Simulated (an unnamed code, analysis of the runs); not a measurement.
# Scatterers in a linear Ni chain, part 3 of 3

Which defect blocks the current most, and in which spin?

unnamed code; DFT PBE, plane waves, PAW; relaxation of a chain's period (the session's first sound run).

So far, conductance of the junction (G₀): step 5 (the open system, 15 atoms) 1.05; step 8 (transmission between the leads, 14 atoms) 0.900.

**11. Transmission between the leads, 15 atoms**

This step: DFT PBE, plane waves, PAW; transmission of a junction in a chain (unnamed code).

File input.yaml:

```yaml
crystal:
  lattice:
    - [7.5, 0.0, 0.0]
    - [0.0, 7.5, 0.0]
    - [0.0, 0.0, 31.9162085856]
  atoms:
    - { symbol: Ni, position: [0.5, 0.5, 0.0], spin: 1.11 }
    - { symbol: Ni, position: [0.5, 0.5, 0.0682985], spin: 1.11 }
    - { symbol: Ni, position: [0.5, 0.5, 0.136597001], spin: 1.11 }
    - { symbol: Ni, position: [0.5, 0.5, 0.204895501], spin: 1.11 }
    - { symbol: Ni, position: [0.5, 0.5, 0.2737637977], spin: 1.13 }
    - { symbol: Ni, position: [0.5, 0.5, 0.3424536239], spin: 1.09 }
    - { symbol: Ni, position: [0.5, 0.5, 0.412054576], spin: 0.96 }
    - { symbol: Ni, position: [0.5, 0.5, 0.483348663] }
    - { symbol: Ni, position: [0.5, 0.5, 0.5856660868] }
    - { symbol: Ni, position: [0.5, 0.5, 0.6568433456], spin: 0.96 }
    - { symbol: Ni, position: [0.5, 0.5, 0.7264136278], spin: 1.08 }
    - { symbol: Ni, position: [0.5, 0.5, 0.795104499], spin: 1.11 }
    - { symbol: Ni, position: [0.5, 0.5, 0.863402999], spin: 1.11 }
    - { symbol: Ni, position: [0.5, 0.5, 0.9317015], spin: 1.11 }
    - { symbol: "N", position: [0.5, 0.5, 0.5345012895], spin: -0.12 }
magnetization:
  spin_polarized: true
kpoints:
  mp_grid: { grid: [1, 1, 4] }
scf:
  occupations: { method: fermi_dirac, width: 0.05 }
hamiltonian:
  xc: pbe
output:
  transmission:
    e_range: [-2, 2]
    de: 0.035
    kmesh: [1, 1]
    reduced_basis: true
    leads: [[13, 0]]
  dos: { projected: true, e_range: [-4, 3] }
  write_potential: true
  write_density: true
  volumetric_format: npy
```

On the command line:

```sh
dft run input.yaml --threads 4 --pin off --max-ram 8192MiB --backend cpu --events-out ev --progress --plain --runs-dir out
```

Run time: 6.2 min. Hardware: 4 threads of Arm Neoverse V1, shared host; peak memory 5.6 GiB.

Numbers from this step:

- energy at zero smearing: -82100.6818 eV
- total moment: 13.22 μB
- absolute moment: 14.38 μB
- transmission at the energy nearest the Fermi level, spin up: 0.9878
- transmission at the energy nearest the Fermi level, spin down: 2.309
- step of the lead's Hamiltonian: 17.8 meV
- conductance of the junction: 1.633 G₀

Table of transmission by energy, zero at the Fermi level:

| energy (eV) | spin up | spin down |
| --- | --- | --- |
| -2.000 | 2.32 | 0.540 |
| -1.790 | 2.70 | 0.884 |
| -1.615 | 2.78 | 1.32 |
| -1.545 | 2.79 | 1.36 |
| -1.405 | 2.40 | 1.18 |
| -1.195 | 2.41 | 0.869 |
| -0.985 | 2.90 | 1.09 |
| -0.810 | 2.23 | 1.71 |
| -0.600 | 0.0925 | 2.17 |
| -0.390 | 0.254 | 2.07 |
| -0.215 | 0.673 | 2.16 |
| -0.040 | 1.000 | 2.31 |
| -0.005 | 0.988 | 2.31 |
| 0.205 | 0.732 | 2.14 |
| 0.415 | 0.540 | 2.17 |
| 0.590 | 0.446 | 0.977 |
| 0.800 | 0.373 | 0.461 |
| 1.010 | 0.324 | 0.362 |
| 1.185 | 0.295 | 0.312 |
| 1.395 | 0.268 | 0.273 |
| 1.605 | 0.246 | 0.246 |
| 1.815 | 0.228 | 0.225 |

Table of open channels of the lead by energy, zero at the Fermi level:

| energy (eV) | spin up | spin down |
| --- | --- | --- |
| -2.000 | 3 | 1 |
| -1.895 | 3 | 3 |
| -1.790 | 4 | 3 |
| -1.685 | 5 | 3 |
| -1.615 | 5 | 3 |
| -1.510 | 5 | 3 |
| -1.405 | 6 | 3 |
| -1.300 | 6 | 3 |
| -1.195 | 5 | 4 |
| -1.090 | 5 | 4 |
| -0.985 | 5 | 4 |
| -0.915 | 5 | 4 |
| -0.810 | 3 | 4 |
| -0.705 | 1 | 5 |
| -0.600 | 1 | 5 |
| -0.495 | 1 | 5 |
| -0.390 | 1 | 6 |
| -0.285 | 1 | 6 |
| -0.215 | 1 | 6 |
| -0.110 | 1 | 5 |
| -0.005 | 1 | 5 |
| 0.100 | 1 | 5 |
| 0.205 | 1 | 4 |
| 0.310 | 1 | 4 |
| 0.415 | 1 | 4 |
| 0.485 | 1 | 3 |
| 0.590 | 1 | 3 |
| 0.695 | 1 | 1 |
| 0.800 | 1 | 1 |
| 0.905 | 1 | 1 |
| 1.010 | 1 | 1 |
| 1.115 | 1 | 1 |
| 1.185 | 1 | 1 |
| 1.290 | 1 | 1 |
| 1.395 | 1 | 1 |
| 1.500 | 1 | 1 |
| 1.605 | 1 | 1 |
| 1.710 | 1 | 1 |
| 1.815 | 1 | 1 |
| 1.885 | 1 | 1 |

Projected DOS an atom over height of the atomic layer and energy from the Fermi level. Layers: Ni Ni Ni Ni Ni Ni Ni Ni N Ni Ni Ni Ni Ni Ni (hydrogen named only where alone); broadened by a Gaussian of 0.15 eV, since few k-points sample the long cell.

Ten even steps from '_' (0.0 states/eV) to '@' (9.3 states/eV), each cell a mean:
```
______________________________
______________________________
______________________________
......____..__..--..__..____..
......::........::........::..
::::::::::::::______::::::::::
--------------..__..----------
----------------__----==------
========----==@@__@@==----====
========++==++**__**++==++====
==========++++::__::++++======
++++++++==++++..__..++++==++==
============--::__::--========
----------::::--__--::::------
..........__::::__::::........
........__....______....__....
..............______..........
............__________........
______________________________
______________________________
______________..::..__________
______________::**::__________
```
Columns: height of the atomic layer (Å) from 0 to 29.7 (not evenly spaced); rows upwards: energy from the Fermi level (eV) from -3.98 to 1.47.

The conductance is 1.63 G₀, with 1 spin-up and 5 spin-down channels open in the lead. The lead's Hamiltonian steps by 17.8 meV, which the program lets pass, though it counts in the error estimate.

**12. Landauer integrals, 15 atoms (run 2)**

This step: Landauer integrals over the computed T(E), interpolated linearly between its energies (analysis of the runs above).

Numbers from this step:

| Item | Value |
| --- | --- |
| conductance at 300 K, interpolated from T(E) | 1.632 G₀ |
| thermopower at 300 K | 1.539 μV/K |
| Lorenz number over L0 | 0.9759 |
| spin polarisation of the transmission | -40.22 % |

T(E) held rigid; rough near sharp steps of T(E). Conductance at 300 K against shift of the leads' level:

| shift of the leads' level (eV) | conductance at 300 K (G₀) |
| --- | --- |
| -1.65 | 2.01 |
| -1.55 | 2.05 |
| -1.40 | 1.79 |
| -1.30 | 1.62 |
| -1.20 | 1.65 |
| -1.10 | 1.83 |
| -0.95 | 1.95 |
| -0.85 | 1.81 |
| -0.75 | 1.45 |
| -0.65 | 1.14 |
| -0.50 | 1.13 |
| -0.40 | 1.16 |
| -0.30 | 1.27 |
| -0.15 | 1.53 |
| -0.05 | 1.63 |
| 0.05 | 1.60 |
| 0.15 | 1.50 |
| 0.30 | 1.38 |
| 0.40 | 1.35 |
| 0.50 | 1.28 |
| 0.65 | 0.554 |
| 0.75 | 0.444 |
| 0.85 | 0.397 |
| 0.95 | 0.362 |
| 1.10 | 0.322 |
| 1.20 | 0.301 |
| 1.30 | 0.284 |
| 1.40 | 0.270 |
| 1.55 | 0.252 |
| 1.65 | 0.242 |

T(E) held rigid; rough near sharp steps of T(E). The thermopower at 300 K by shift of the leads' level:

| shift of the leads' level (eV) | thermopower at 300 K (μV/K) |
| --- | --- |
| -1.65 | -3.65 |
| -1.55 | 1.38 |
| -1.45 | 8.50 |
| -1.40 | 9.31 |
| -1.30 | 3.44 |
| -1.20 | -5.85 |
| -1.10 | -6.95 |
| -1.05 | -4.80 |
| -0.95 | 2.78 |
| -0.85 | 6.80 |
| -0.75 | 24.2 |
| -0.65 | 5.34 |
| -0.60 | 0.645 |
| -0.50 | -0.692 |
| -0.40 | -3.88 |
| -0.30 | -8.41 |
| -0.20 | -9.34 |
| -0.15 | -7.51 |
| -0.05 | -1.35 |
| 0.05 | 3.64 |
| 0.15 | 5.10 |
| 0.20 | 4.68 |
| 0.30 | 2.48 |
| 0.40 | 1.15 |
| 0.50 | 13.7 |
| 0.60 | 52.3 |
| 0.65 | 35.8 |
| 0.75 | 10.2 |
| 0.85 | 7.43 |
| 0.95 | 6.39 |
| 1.05 | 5.55 |
| 1.10 | 5.17 |
| 1.20 | 4.53 |
| 1.30 | 4.00 |
| 1.40 | 3.58 |
| 1.45 | 3.41 |
| 1.55 | 3.14 |
| 1.65 | 2.95 |

The two levels move by half the bias each and T(E) is held rigid. Table of current from the zero-bias T(E) by bias:

| bias (V) | current from the zero-bias T(E) (μA) |
| --- | --- |
| 0.000 | 0 |
| 0.100 | 12.6 |
| 0.200 | 25.0 |
| 0.300 | 37.0 |
| 0.400 | 48.5 |
| 0.500 | 59.4 |
| 0.600 | 69.8 |
| 0.700 | 79.9 |
| 0.800 | 89.8 |
| 0.900 | 99.4 |
| 1.000 | 109 |
| 1.100 | 118 |
| 1.200 | 126 |
| 1.300 | 133 |
| 1.400 | 139 |
| 1.500 | 146 |
| 1.600 | 154 |
| 1.700 | 162 |
| 1.800 | 171 |
| 1.900 | 180 |
| 2.000 | 189 |

The thermopower is 1.54 μV/K. The Lorenz ratio is 0.98, where the Wiedemann-Franz law gives 1. Moving the level by up to 0.1 eV either way gives -4.6 to 4.8 μV/K.

**13. Summary of results**

```
conductance of the perfect wire                                              : 3.00 G₀
conductance, O placed at the side, bridge site                               : 1.05 G₀
thermopower, O placed at the side, bridge site                               : -0.728 μV/K
spin polarisation of T at the Fermi level, O placed at the side, bridge site : -59.7 %
conductance, two Ni replaced by Si, 3 periods apart                          : 0.900 G₀
thermopower, two Ni replaced by Si, 3 periods apart                          : 3.01 μV/K
conductance, N set into the chain                                            : 1.63 G₀
thermopower, N set into the chain                                            : 1.54 μV/K
spin polarisation of T at the Fermi level, N set into the chain              : -40.2 %
```

In words: The lowest conductance comes with two Ni replaced by Si, 3 periods apart (0.900 G₀) and the highest with N set into the chain (1.63 G₀). With O placed at the side, bridge site, 35 % of the conductance of that run's own lead (3.00 G₀) is left. With two Ni replaced by Si, 3 periods apart, 30 % of the conductance of that run's own lead (3.00 G₀) is left. With N set into the chain, 54 % of the conductance of that run's own lead (3.00 G₀) is left. Transport is coherent and elastic here: the atoms are frozen, so scattering by vibrations plays no part. With O placed at the side, bridge site several atoms of the wire itself moved far in the relaxation, so the changed stretch between the held leads may scatter as well as the defect. Adsorbates are named by the site where they were placed; the distances after each relaxation show where they ended. The free region is short: held atoms still bear up to 0.6 eV/Å after a relaxation, and in that cell it isn't centred on the defect. No search over magnetic orders was made; another may lie lower. In 2 runs the program finds the step of the lead's Hamiltonian too large, so longer leads may change the transmission. The adsorbed O moved by 1.5 Å in the relaxation, so the site named is where it was put. For the perfect chain only parallel moments were started; its antiparallel and spiral orders were not tested. The lead's cell of one atom keeps the chain straight and evenly spaced; a zigzag or dimerised form may lie lower.

[Logs are printed without paths, hosts, clocks, repeated set-up lines and the standing remarks that a program may print on its own settings, such as how far it seeks lower states.]

[Hosts, paths, dates, database ids (printed as entryN), source tags and the programs' standing remarks are cut or masked in the printed files.]
